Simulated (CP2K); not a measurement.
# Near-edge X-ray absorption of furfural by TDDFT, part 2 of 2

Aim: the absorption lines of gas-phase furfural (O K edge), atom by atom, and how they depend on functional, basis and the core-level correction.

CP2K 2026.2; core excitations of furfural by linear-response TDDFT with core-valence separation.

So far. Step 2 (Geometry): The optimisation converged. Bond lengths (Å): O1–C2 1.231, C2–C3 1.452, C3–C4 1.379, C3–O7 1.389, C4–C5 1.420, C5–C6 1.374, C6–O7 1.361, C–H 1.084 to 1.115. Step 4 (GW2X correction, O K edge): Against PBEh(45%) in aug-cc-pVDZ, the leading lines move by +4.60 eV (O1, to 530.64) and +4.41 eV (O7, to 534.48).

### Step 5. Another basis, O K edge

Level of this step: core excitations by linear-response TDDFT with core-valence separation, all-electron GAPW, PBEh(45%) (CP2K).

Changed: basis from aug-cc-pVDZ to 6-31G*.

File run.inp:

```
&GLOBAL
  PROJECT mol
  RUN_TYPE ENERGY
  PRINT_LEVEL LOW
  PREFERRED_DIAG_LIBRARY SCALAPACK
&END GLOBAL
&FORCE_EVAL
  &DFT
    BASIS_SET_FILE_NAME EMSL_BASIS_SETS
    POTENTIAL_FILE_NAME POTENTIAL
    AUTO_BASIS RI_XAS MEDIUM
    CHARGE 0
    &MGRID
      CUTOFF 300
      REL_CUTOFF 50
      NGRIDS 5
    &END MGRID
    &QS
      METHOD GAPW
    &END QS
    &POISSON
      PERIODIC NONE
      PSOLVER WAVELET
    &END POISSON
    &SCF
      SCF_GUESS ATOMIC
      EPS_SCF 1.0E-07
      MAX_SCF 60
    &END SCF
    &XC
      &XC_FUNCTIONAL
        &HYB_GGA_XC_PBEH
          _BETA 0.45
        &END HYB_GGA_XC_PBEH
      &END XC_FUNCTIONAL
      &HF
        FRACTION 0.45
        &MEMORY
          MAX_MEMORY 6000
        &END MEMORY
      &END HF
    &END XC
    &XAS_TDP
      &DONOR_STATES
        DEFINE_EXCITED BY_INDEX
        ATOM_LIST 1 7
        STATE_TYPES 1s 1s
        N_SEARCH 7
        LOCALIZE
      &END DONOR_STATES
      TAMM_DANCOFF T
      N_EXCITED 30
      GRID O 150 200
      &KERNEL
        RI_REGION 3
        &XC_FUNCTIONAL
          &HYB_GGA_XC_PBEH
            _BETA 0.45
          &END HYB_GGA_XC_PBEH
        &END XC_FUNCTIONAL
        &EXACT_EXCHANGE
          FRACTION 0.45
        &END EXACT_EXCHANGE
      &END KERNEL
    &END XAS_TDP
    &LOCALIZE
    &END LOCALIZE
  &END DFT
  &SUBSYS
    &CELL
      ABC 14 14 14
      PERIODIC NONE
    &END CELL
    &TOPOLOGY
      &CENTER_COORDINATES
      &END CENTER_COORDINATES
    &END TOPOLOGY
    &COORD
      O    -2.729524    1.028709    0.328053
      C    -2.067643    0.013069    0.115117
      C    -0.617900   -0.002215    0.035226
      C     0.356520    0.966616    0.151214
      C     1.605967    0.316891   -0.032646
      C     1.322352   -1.010153   -0.248793
      O    -0.020147   -1.230753   -0.213798
      H    -2.551023   -0.981224   -0.033377
      H     0.169980    2.016847    0.344915
      H     2.593217    0.764594   -0.009918
      H     1.938203   -1.882382   -0.435994
    &END COORD
    &KIND O
      BASIS_SET 6-31G*
      POTENTIAL ALL
    &END KIND
    &KIND C
      BASIS_SET 6-31G*
      POTENTIAL ALL
    &END KIND
    &KIND H
      BASIS_SET 6-31G*
      POTENTIAL ALL
    &END KIND
  &END SUBSYS
&END FORCE_EVAL
```

The run is started by

```bash
OMP_NUM_THREADS=4 cp2k.psmp -i run.inp -o run.out
```

Numbers of over 12 decimals in the logs are rounded to 6 here.

Log:

```text
 [... SCF ...]
 Total energy:                                              -342.968845
 [...]
  # Start of calculations for donor state of type 1s for atom   1 of kind O
    The following localized MO(s) have been associated with the donor state(s)
    based on the overlap with the components of a minimal STO basis:
                                             Spin   MO index     overlap(sum)
                                                1          2          0.99837
[...]
Mulliken population analysis retricted to the associated MO(s) yields:
                                                  Spin  MO index     charge
                                                     1         1      0.999
    Calculations done:
    First singlet XAS excitation energy (eV):                530.155137
  !===========================================================================!
  !     End of TDDFPT driven X-rays absorption spectroscopy calculations      !
  !===========================================================================!
 ENERGY| Total FORCE_EVAL ( QS ) energy [hartree]           -342.968845
```

It took 40 s on 4 threads of Arm Neoverse V1, shared host; peak memory 1.8 GiB; 80 s of CPU time.

Against PBEh(45%) in aug-cc-pVDZ, the leading lines move by -0.01 eV (O1, to 526.03) and +0.08 eV (O7, to 530.15). The next line of O1 over the strength cut lies 6.35 eV higher, against 6.00.

```
              atom  energy (eV)  states  strength, one atom
  O1 (bonded to C)       526.03       1              0.0415
                         532.38       1              0.0021
                         534.08       1              0.0074
                         534.52       1              0.0144
O7 (bonded to 2 C)       530.15       1              0.0240
                         533.84       1              0.0033
                         534.66       1              0.0244
                         535.12       1              0.0474
```

### Step 6. Another input, O K edge

In this try the input is made faulty on purpose, to show what that does.

File run.inp:

```
&GLOBAL
  PROJECT mol
  RUN_TYPE ENERGY
  PRINT_LEVEL LOW
  PREFERRED_DIAG_LIBRARY SCALAPACK
&END GLOBAL
&FORCE_EVAL
  &DFT
    BASIS_SET_FILE_NAME EMSL_BASIS_SETS
    POTENTIAL_FILE_NAME POTENTIAL
    AUTO_BASIS RI_XAS MEDIUM
    CHARGE 0
    &MGRID
      CUTOFF 300
      REL_CUTOFF 50
      NGRIDS 5
    &END MGRID
    &QS
      METHOD GAPW
    &END QS
    &POISSON
      PERIODIC NONE
      PSOLVER WAVELET
    &END POISSON
    &SCF
      SCF_GUESS RESTART
      EPS_SCF 1.0E-07
      MAX_SCF 60
    &END SCF
    &XC
      &XC_FUNCTIONAL
        &HYB_GGA_XC_PBEH
          _BETA 0.45
        &END HYB_GGA_XC_PBEH
      &END XC_FUNCTIONAL
      &HF
        FRACTION 0.45
        &MEMORY
          MAX_MEMORY 6000
        &END MEMORY
      &END HF
    &END XC
    &XAS_TDP
      &DONOR_STATES
        DEFINE_EXCITED BY_INDEX
        ATOM_LIST 1 7
        STATE_TYPES 1s 1s
        N_SEARCH 7
        LOCALIZE
      &END DONOR_STATES
      TAMM_DANCOFF T
      N_EXCITED 30
      GRID O 150 200
      &KERNEL
        RI_REGION 3
        &XC_FUNCTIONAL
          &HYB_GGA_XC_PBEH
            _BETA 0.45
          &END HYB_GGA_XC_PBEH
        &END XC_FUNCTIONAL
      &END KERNEL
    &END XAS_TDP
    &LOCALIZE
    &END LOCALIZE
  &END DFT
  &SUBSYS
    &CELL
      ABC 14 14 14
      PERIODIC NONE
    &END CELL
    &TOPOLOGY
      &CENTER_COORDINATES
      &END CENTER_COORDINATES
    &END TOPOLOGY
    &COORD
      O    -2.729524    1.028709    0.328053
      C    -2.067643    0.013069    0.115117
      C    -0.617900   -0.002215    0.035226
      C     0.356520    0.966616    0.151214
      C     1.605967    0.316891   -0.032646
      C     1.322352   -1.010153   -0.248793
      O    -0.020147   -1.230753   -0.213798
      H    -2.551023   -0.981224   -0.033377
      H     0.169980    2.016847    0.344915
      H     2.593217    0.764594   -0.009918
      H     1.938203   -1.882382   -0.435994
    &END COORD
    &KIND O
      BASIS_SET aug-cc-pVDZ
      POTENTIAL ALL
    &END KIND
    &KIND C
      BASIS_SET aug-cc-pVDZ
      POTENTIAL ALL
    &END KIND
    &KIND H
      BASIS_SET aug-cc-pVDZ
      POTENTIAL ALL
    &END KIND
  &END SUBSYS
&END FORCE_EVAL
```

Log:

```text
 [... SCF ...]
 Total energy:                                              -343.021004
 [...]
  # Start of calculations for donor state of type 1s for atom   1 of kind O
    The following localized MO(s) have been associated with the donor state(s)
    based on the overlap with the components of a minimal STO basis:
                                             Spin   MO index     overlap(sum)
                                                1          2          0.99593
[...]
Mulliken population analysis retricted to the associated MO(s) yields:
                                                  Spin  MO index     charge
                                                     1         1      0.995
    Calculations done:
    First singlet XAS excitation energy (eV):                534.453423
  !===========================================================================!
  !     End of TDDFPT driven X-rays absorption spectroscopy calculations      !
  !===========================================================================!
 ENERGY| Total FORCE_EVAL ( QS ) energy [hartree]           -343.021004
```

Wall time 18 s (4 threads); peak memory 2.5 GiB.

The input has a fault: exact exchange is left out of the kernel though the ground state has it. Against PBEh(45%) in aug-cc-pVDZ, the leading lines move by +5.91 eV (O1, to 531.95) and +4.38 eV (O7, to 534.45); the strength of O1's goes from 0.0414 to 0.0138, so the two may not be the same state. The next line of O1 over the strength cut lies 2.19 eV higher, against 6.00.

Exact exchange in the kernel carries most of the electron–hole attraction. Without it the lines fall back towards bare orbital-energy differences, higher up and mixed.

```
              atom  energy (eV)  states  strength, one atom
  O1 (bonded to C)       531.95       1              0.0138
                         534.14       1              0.0025
                         535.46       1              0.0020
                         536.49       1              0.0028
O7 (bonded to 2 C)       534.45       1              0.0069
                         536.81       2              0.0056
                         539.09       1              0.0016
                         540.67       1              0.0023
```

### Step 7. The O K edge level by level

| level | exact exchange (%) | O1 (eV) | O7 (eV) |
| --- | --- | --- | --- |
| PBEh(45%) | 45 | 526.04 | 530.07 |
| PBEh(45%) + GW2X | 45 | 530.64 | 534.48 |

Leading lines.

### Step 8. What came out

```json
{
  "O 1s ionisation energy, PBEh(45%) + GW2X": "O1 537.65 and O7 540.08 eV",
  "O K edge, leading lines, PBEh(45%) + GW2X": "O1 530.64 eV and O7 534.48 eV"
}
```

At PBEh(45%) + GW2X the leading lines run from O1 (bonded to C) to O7 (bonded to 2 C) over 3.84 eV. Not shown: BHandHLYP at the O K edge, which gave a spurious low root or one that runs against the share of exact exchange. Lines are vertical, at one geometry, with no vibrational structure. GW2X ionisation energies and lines can be off by 1 to 2 eV either way, and a good line position may hide errors that cancel. These values hold no scalar relativity, about 0.4 eV for O 1s. Rydberg lines, and the discretised continuum above threshold, depend on the basis and the box.

[Banner, clock and machine lines of the logs are left out without a mark of their own.]

[Logs are printed without paths, hosts, clocks, repeated set-up lines and the standing remarks that a program may print on its own settings, such as how far it seeks lower states.]

[Hosts, paths, dates, database ids (printed as entryN), source tags and the programs' standing remarks are cut or masked in the printed files.]
